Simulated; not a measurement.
# How many bands does the GW gap of MoS2 (2H monolayer) need?

Aim: see how the G0W0 gap of MoS2 (2H monolayer) on PBEsol moves with empty bands and screening cutoff, and what each rung costs.

Calculated with an electronic-structure code; G0W0 on PBEsol, plane waves, PAW.

### 1. The structure

The cell holds 3 atoms: 1 Mo and 2 S. Its edges and angles: a = 3.117 Å, b = 3.117 Å, c = 29.500 Å, α = 90.0°, β = 90.0°, γ = 120.0°. Vacuum lies along c.

The structure was relaxed with PBEsol-D3(BJ). The runs that relaxed it are not among those shown. The default PAW set here is soft_2. Its files were made with PBE. The Coulomb interaction is cut off across the vacuum.

### 2. 92 empty bands, screening to 30 eV

Now the one-shot GW correction: screening in the RPA, then the self-energy of the levels asked for.

The input, input.yaml:

```yaml
crystal:
  lattice:
    - [3.1166866135, 0.0, 0.0]
    - [-1.5583433068, 2.699129783, 0.0]
    - [0.0, 0.0, 29.5]
  atoms:
    - { symbol: Mo, position: [0.3333333333, 0.6666666667, 0.5] }
    - { symbol: S, position: [0.6666666667, 0.3333333333, 0.553028552] }
    - { symbol: S, position: [0.6666666667, 0.3333333333, 0.446971448] }
  periodic: [true, true, false]
kpoints:
  mp_grid: { grid: [6, 6, 1] }
hamiltonian:
  xc: pbesol
scf:
  occupations: { method: fixed }
gw:
  n_empty_bands: 92
  ecut_chi: 30
  qp_bands: [v2, c2]
  qp_kpoints: band_edges
  screening: { model: contour_deformation }
```

On the command line:

```console
> dft run input.yaml --threads 4 --pin off --max-ram 17510MiB --backend cpu --events-out ev --progress --plain --runs-dir out
```

Numbers of over 12 decimals in the logs are rounded to 6 here.

The program printed:

```text
Engine: dft, aarch64-unknown-linux-gnu
Pseudopotentials: kind: paw
Pseudopotential: Mo, paw, valence charge 14, recommended cutoff 420 eV (normal), Mo.paw
Pseudopotential: S, paw, valence charge 6, recommended cutoff 420 eV (normal), S.paw
Functional definition: PBEsol
  exchange = pbesol_x
  correlation = pbesol_c
Crystal: 3 atoms, lattice volume = 248.164 Å³
Basis set: ecut = 420 eV, 4803 PW (Γ)
Bands: 17, of which v1, the nominal top of the filled ones, is band 13 counted from 1 (12 counted from 0)
Symmetry: 12 space group operations
Space group: P-6m2 (ITA 187), of the structure as read, at distance tolerance 6.3e-5 Å
k-points: 7 of 36 (time reversal used)
Non-local potential: Mo, projectors of the file, l = 0: 3, l = 1: 2, l = 2: 2, l = 3: 1
Non-local potential: S, projectors of the file, l = 0: 2, l = 1: 2, l = 2: 2
PAW form: soft (Blöchl's): semilocal exchange-correlation on the pseudo side does not see the compensation charge
PAW frozen core: Mo, regenerated for the run's functional, and the local potential with it (the file was generated under x = pbe(κ = 0.804, μ = 0.219515), c = pbe(β = 0.066725))
PAW frozen core: S, regenerated for the run's functional, and the local potential with it (the file was generated under x = pbe(κ = 0.804, μ = 0.219515), c = pbe(β = 0.066725))
PAW one-centre angular grid: Mo, 590 points (default); XC on 64 Gauss nodes
PAW one-centre angular grid: S, 110 points (default); XC on 64 Gauss nodes
Initial density: superposition of atomic densities (neutral atoms: chi_scale 0, normalization atom), corrected by the library's trained network
Initial wavefunctions: pseudopotential atomic-orbital guess
Functional: x = pbesol(κ = 0.804, μ = 0.123457), c = pbesol(β = 0.046)
SCF iter   1: F=—  HF=-6670.132213 eV  |F-HF|=—  |Δ(HF+E_count)|=         —  Δρ=3.44e-3  dr2=3.97e-2  ethr=1.77e-3  ⟨swp⟩=8.0  Hψ=844  notcnv=0  defer=13
preconditioner: auto → none  [insulator: Δε(μ)=1.896 eV  Ē_g=8.259 eV  n_scr=16 (ndim 8)  ℏωp=10.0 eV  f_vac=0.761  ε∞_Penn≈2.5]
SCF iter   2: F=—  HF=-6670.155374 eV  |F-HF|=—  |Δ(HF+E_count)|=   2.32e-2  Δρ=4.59e-3  dr2=1.62e-1  ethr=1.53e-4  ⟨swp⟩=4.6  Hψ=340  notcnv=0  defer=14
SCF iter   3: F=—  HF=-6670.134073 eV  |F-HF|=—  |Δ(HF+E_count)|=   2.13e-2  Δρ=1.36e-3  dr2=5.46e-3  ethr=1.53e-4  ⟨swp⟩=3.9  Hψ=232  notcnv=0  defer=14
SCF iter   4: F=—  HF=-6670.135198 eV  |F-HF|=—  |Δ(HF+E_count)|=   1.12e-3  Δρ=3.39e-4  dr2=8.92e-5  ethr=2.10e-5  ⟨swp⟩=3.3  Hψ=263  notcnv=0  defer=14
SCF iter   5: F=—  HF=-6670.135348 eV  |F-HF|=—  |Δ(HF+E_count)|=   1.51e-4  Δρ=7.02e-5  dr2=1.90e-5  ethr=3.43e-7  ⟨swp⟩=3.4  Hψ=281  notcnv=0  defer=14
SCF iter   6: F=—  HF=-6670.135347 eV  |F-HF|=—  |Δ(HF+E_count)|=   1.06e-6  Δρ=1.31e-5  dr2=5.20e-7  ethr=7.30e-8  ⟨swp⟩=3.0  Hψ=235  notcnv=0  defer=14
SCF iter   7: F=-6670.135347 eV  HF=-6670.135347 eV  |F-HF|=2.82e-8  |Δ(HF+E_count)|=   7.10e-8  Δρ=3.90e-6  dr2=1.48e-8  ethr=3.85e-10  ⟨swp⟩=12.9  Hψ=904  notcnv=0
SCF 1 converged in 7 iterations: F = -6670.135347 eV  dr2 = 1.48e-8
  greatest PAW one-centre occupation: 0.999 electrons in one spin orbital (limit 2), on the Mo atom at site 0 (counted from 0), in its partial waves of l = 0
NSCF: frozen V_eff on 7 k-points
G₀W₀ screening: q 1/7
[... further progress lines ...]
SCF converged after 7 iterations
Free energy (F): -6670.135347 eV
Harris-Foulkes:  -6670.135347 eV  (|F-HF|=2.82e-8)
Internal energy: -6670.135347 eV  (E = F + TS)
E sigma→0 (E₀):  -6670.135347 eV
Fermi energy:    -5.933486 eV
--- Per-component energies (eV) ---
  E_band       = -576.418536
  E_kinetic    = 657.643645
  E_local      = -45021.387665  (includes V_loc(G=0)·N_el)
  E_nonlocal   = 201.466831
  E_hartree    = 22072.859983
  E_xc         = -376.065739
  E_vxc        = -405.046544  (∫ρ·V_xc dr)
  E_paw        = -4311.982335  (= ΣΔE_a)
  E_vpaw       = -154.816996  (= ΣTr[D̂ρ^β])
  E_aug_tail   = 0.000033  (compensation charges beyond the density's cutoff)
  E_ewald      = 20106.996700
  E_core_change = 0.333198  (= ΣΔE_core)
  E_smearing   = -0.000000  (= −TS)
  E_closure    = -0.000000  (closes the sum)
  Σ components = -6670.135347   (vs F -6670.135347, Δ=0.00e0)
--- Band table (eV; the first three rows and the last of 7) ---
  k-point 0: bands = [... 9 lower, -7.8747, -7.3514, -7.3514, -6.1012, -2.9833, -2.9833, -2.7208, -2.7208]
  k-point 1: bands = [... 9 lower, -8.0772, -7.9463, -7.0228, -6.3334, -3.5845, -3.2085, -3.1439, -2.3571]
  k-point 2: bands = [... 9 lower, -8.7984, -7.6445, -7.1636, -7.0056, -3.5469, -3.5467, -2.3974, -1.6188]
  k-point 6: bands = [... 9 lower, -9.5124, -8.9428, -8.1752, -5.9335, -4.0385, -2.9293, -2.1742, -0.6992]
--- G₀W₀: contour deformation, 6 samples at zero and on the imaginary axis and 2 off it, 36 q-points, 92 empty bands' worth ---
  eigenvalues of the whole cell's RPA ε∞ on this k-mesh (on a slab, of 1 + 4πα/V) = 1.1678, 3.9863, 3.9863; static W/v taken at q = 0 is 0.462870
  bands read: the sum over 105 bands ends inside a degenerate multiplet in 1 slot, whose members it reads at an even weight; the widest, k=0: bands 105 to 106 (counted from 1) at 1/2 each
  gw.qp_kpoints: band_edges: 7 of 7 stored k-points solved, in 1 pass; an edge of the gap read off the rows below is read off those points alone
  `?` marks the rows in doubt; gw_qp.tsv's column doubts and the gw_qp event give each row's grounds
    ik  band        ε_KS         Σx   Σc(E_QP)       V_xc       Z   E_QP_lin       E_QP  E_QP is
     0    12     -7.3514   -20.3580     2.0278   -18.8489  0.7345    -6.8386    -6.8327  root
     0    13     -6.1012   -18.5107     1.4195   -17.5138  0.7340    -5.6823    -5.6787  root
     0    14     -2.9833   -13.6758    -3.5087   -18.4668  0.7370    -1.6353    -1.7010  root
     0    15     -2.9833   -13.6758    -3.5087   -18.4668  0.7370    -1.6353    -1.7010  root
     1    12     -7.0228   -18.1729     2.5472   -15.6723  0.7368    -6.9762    -6.9761  root
     1    13     -6.3334   -19.1616     1.5939   -18.0302  0.7312    -5.8755    -5.8710  root
     1    14     -3.5845   -13.0938    -3.3215   -17.5545  0.7373    -2.3972    -2.4453  root
     1    15     -3.2085   -13.7675    -3.6848   -18.7708  0.7431    -1.8225    -1.8900  root
     2    12     -7.1636   -19.6081     2.4342   -17.4878  0.7316    -6.8522    -6.8497  root
     2    13     -7.0056   -18.8363     1.8398   -17.4062  0.7270    -6.6001    -6.5960  root
     2    14     -3.5469   -15.3909    -3.5401   -20.3039  0.7294    -2.0933    -2.1739  root
     2    15     -3.5467   -13.9699    -3.6000   -18.8186  0.7316    -2.2345    -2.2980  root
     3    12     -6.7602   -18.8675     2.3839   -16.7000  0.7393    -6.5450    -6.5438  root
     3    13     -6.6113   -18.1743     1.8225   -16.6375  0.7387    -6.3275    -6.3256  root
     3    14     -3.4427   -16.7292    -3.9050   -22.1430  0.7232    -1.8225    -1.9339  root ?
     3    15     -2.9599   -15.4876    -4.1448   -21.0059  0.7142    -1.4837    -1.5864  root ?
     4    12     -6.9658   -18.6221     2.6830   -16.0012  0.7350    -6.9037    -6.9036  root
     4    13     -6.7591   -19.8736     1.8231   -18.5706  0.7264    -6.2450    -6.2389  root
     4    14     -4.0086   -13.3323    -3.2009   -17.6974  0.7415    -2.7987    -2.8444  root
     4    15     -3.3012   -14.8842    -3.7305   -19.9494  0.7255    -1.8851    -1.9665  root
     5    12     -7.7076   -19.1494     2.9535   -16.2736  0.7186    -7.6301    -7.6298  root
     5    13     -6.4164   -19.2326     1.5556   -18.1873  0.7344    -5.9114    -5.9061  root
     5    14     -3.5758   -15.1879    -3.4383   -19.9454  0.7302    -2.1848    -2.2566  root
     5    15     -2.8898   -15.8853    -4.2157   -21.5281  0.7151    -1.3495    -1.4627  root ?
     6    12     -8.1752   -19.9670     3.1858   -16.9114  0.7011    -8.0458    -8.0451  root
     6    13     -5.9335   -19.3150     1.0724   -18.8715  0.7368    -5.3113    -5.3046  root
     6    14     -4.0385   -16.0710    -3.1995   -20.6787  0.7346    -2.5553    -2.6302  root
     6    15     -2.9293   -12.5293    -3.8801   -17.6778  0.7383    -1.5955    -1.6608  root
```

Wall time 15 s (4 threads of Arm Neoverse V1, shared host); peak memory 0.79 GiB; 56 s of CPU time.

In the SCF lines HF is the Harris–Foulkes energy and dr2 the Hartree energy of the density residual, in eV; the loop may stop once dr2 is under the threshold and the program's other checks hold. Hψ counts applications of the Hamiltonian.

This step gave:

```
bands summed                                 : 105
plane waves in the screening matrix          : 117
q-points in the mesh                         : 36
G0W0 gap on the mesh                         : 2.460 eV
k of the valence top                         : 0.3333, 0.3333, 0
k of the conduction bottom                   : 0.1667, 0.1667, 0
starting gap on the mesh                     : 1.895 eV
Z at the valence top                         : 0.7368
Z at the conduction bottom                   : 0.7415
least direct G0W0 gap on the computed points : 2.674 eV
```

The gap on the mesh goes from 1.89 eV to 2.46 eV, a correction of +0.57 eV, though a band edge has moved to another state.

### 3. 229 empty bands, screening to 55 eV

Another rung: the empty bands reach about as high as the screening cutoff, so the two stay in balance.

input.yaml, as its differences from that of step 2:

```diff
@@ -16,5 +16,6 @@
   occupations: { method: fixed }
+  convergence: { dr2_threshold: 1.0e-10 }
 gw:
-  n_empty_bands: 92
-  ecut_chi: 30
+  n_empty_bands: 229
+  ecut_chi: 55.0
   qp_bands: [v2, c2]
```

The program printed:

```text
[...]
Crystal: 3 atoms, lattice volume = 248.164 Å³
Basis set: ecut = 420 eV, 4803 PW (Γ)
Bands: 17, of which v1, the nominal top of the filled ones, is band 13 counted from 1 (12 counted from 0)
[... 1 set-up line as in the run before ...]
[...]
k-points: 7 of 36 (time reversal used)
[...]
SCF iter   1: F=—  HF=-6670.132213 eV  |F-HF|=—  |Δ(HF+E_count)|=         —  Δρ=3.44e-3  dr2=3.97e-2  ethr=1.77e-3  ⟨swp⟩=8.0  Hψ=844  notcnv=0  defer=13
[...]
SCF iter  10: F=-6670.135347 eV  HF=-6670.135347 eV  |F-HF|=4.91e-11  |Δ(HF+E_count)|=  6.64e-11  Δρ=3.29e-8  dr2=2.40e-12  ethr=1.00e-12  ⟨swp⟩=9.1  Hψ=673  notcnv=0
SCF 1 converged in 10 iterations: F = -6670.135347 eV  dr2 = 2.40e-12
[...]
NSCF: frozen V_eff on 7 k-points
G₀W₀ screening: q 1/7
[... further progress lines ...]
SCF converged after 10 iterations
Free energy (F): -6670.135347 eV
[...]
Internal energy: -6670.135347 eV  (E = F + TS)
E sigma→0 (E₀):  -6670.135347 eV
Fermi energy:    -5.933591 eV
[...]
--- Band table (eV; the first three rows and the last of 7) ---
  k-point 0: bands = [... 9 lower, -7.8748, -7.3515, -7.3515, -6.1013, -2.9834, -2.9834, -2.7209, -2.7209]
  k-point 1: bands = [... 9 lower, -8.0774, -7.9463, -7.0229, -6.3335, -3.5846, -3.2086, -3.1440, -2.3572]
  k-point 2: bands = [... 9 lower, -8.7985, -7.6446, -7.1637, -7.0057, -3.5470, -3.5468, -2.3975, -1.6188]
  k-point 6: bands = [... 9 lower, -9.5125, -8.9429, -8.1753, -5.9336, -4.0386, -2.9294, -2.1743, -0.6993]
[...]
0    12     -7.3515   -20.3580     1.6781   -18.8489  0.7261    -7.1831    -7.1825  root
     0    13     -6.1013   -18.5107     1.0901   -17.5138  0.7272    -6.0082    -6.0080  root
     0    14     -2.9834   -13.6758    -3.8460   -18.4668  0.7277    -2.0084    -2.0383  root
     0    15     -2.9834   -13.6758    -3.8460   -18.4668  0.7277    -2.0084    -2.0383  root
     1    12     -7.0229   -18.1729     2.2939   -15.6723  0.7289    -7.2307    -7.2296  root
     1    13     -6.3335   -19.1616     1.2562   -18.0301  0.7238    -6.2091    -6.2087  root
     1    14     -3.5846   -13.0937    -3.6274   -17.5544  0.7289    -2.7292    -2.7513  root
     1    15     -3.2086   -13.7675    -4.0165   -18.7708  0.7349    -2.1902    -2.2218  root
[...]
6    12     -8.1753   -19.9670     2.9311   -16.9114  0.6935    -8.3005    -8.2998  root
     6    13     -5.9336   -19.3150     0.6924   -18.8714  0.7284    -5.6859    -5.6848  root
     6    14     -4.0386   -16.0709    -3.5855   -20.6787  0.7262    -2.9849    -3.0163  root
     6    15     -2.9294   -12.5293    -4.1983   -17.6778  0.7309    -1.9478    -1.9791  root
```

Run time: 52 s. Hardware: 4 threads; peak memory 1.7 GiB.

This step gave:

* bands summed: 242
* plane waves in the screening matrix: 209
* q-points in the mesh: 36
* G0W0 gap on the mesh: 2.527 eV
* k of the valence top: 0.3333, 0.3333, 0
* k of the conduction bottom: 0.1667, 0.1667, 0
* starting gap on the mesh: 1.895 eV
* Z at the valence top: 0.7284
* Z at the conduction bottom: 0.7336
* least direct G0W0 gap on the computed points: 2.668 eV

Against the run with 6×6×1 mesh, 92 empty bands, screening to 30 eV, the gap moves by +0.07 eV.

### 4. The runs together

Times are wall times on 4 threads of Arm Neoverse V1, shared host, good to a factor of about two.

```tsv
mesh	files	frequency	bands summed	cutoff (eV)	start (eV)	G0W0 (eV)	time	host memory (GiB)
6×6×1	default PAW	contour deformation	105	30	1.895	2.460	15 s	0.79
6×6×1	default PAW	contour deformation	242	55	1.895	2.527	52 s	1.7
```

The parts of the quasiparticle energy at the two band edges (eV; QP = start + Σx + Σc − Vxc):

```tsv
run	edge	start	Σx	Σc	Vxc	Z	QP
105 bands	valence top	-5.93	-19.32	1.07	-18.87	0.74	-5.30
105 bands	conduction bottom	-4.01	-13.33	-3.20	-17.70	0.74	-2.84
242 bands	valence top	-5.93	-19.32	0.69	-18.87	0.73	-5.68
242 bands	conduction bottom	-4.01	-13.33	-3.51	-17.70	0.73	-3.16
```

 Where G0W0 reorders the edges (105 bands and 242 bands), the two states listed lie further apart at the start than the starting gap.

### 5. Results

```json
{
  "105 bands, 30 eV": "2.460 eV",
  "242 bands, 55 eV": "2.527 eV",
  "estimated limit in bands and cutoff": "2.58 eV",
  "mesh and start": "6×6×1, PBEsol"
}
```

A line in one over the bands through the two rungs gives 2.58 eV, +0.05 eV from the top rung; with two points alone it is an unchecked estimate. The rungs stand 0.12 eV (105 bands) and 0.05 eV (242 bands) from it. From 105 to 242 bands the gap moves by +0.07 eV while the time grows 3.4-fold. Σc changes by −0.38 eV at the valence top and −0.31 eV at the conduction bottom, so the levels themselves move more than the gap between them. The mesh in the plane is coarse for a sheet; gap and any exciton binding can still move on denser ones. The many-body steps are scalar-relativistic: spin-orbit coupling is not in them.

[Paths, hosts, dates, memory and timing lines, banners, echoed tables and standing remarks are left out of the program output.]

[Logs are printed without paths, hosts, clocks, repeated set-up lines and the standing remarks that a program may print on its own settings, such as how far it seeks lower states.]

[Runs of the session that timed out or met a known fault of the program may be left out.]

[Cells called generated may have been cut or substituted from an entry of the Crystallography Open Database or the Materials Project.]

[Hosts, paths, dates, database ids (printed as entryN), source tags and the programs' standing remarks are cut or masked in the printed files.]
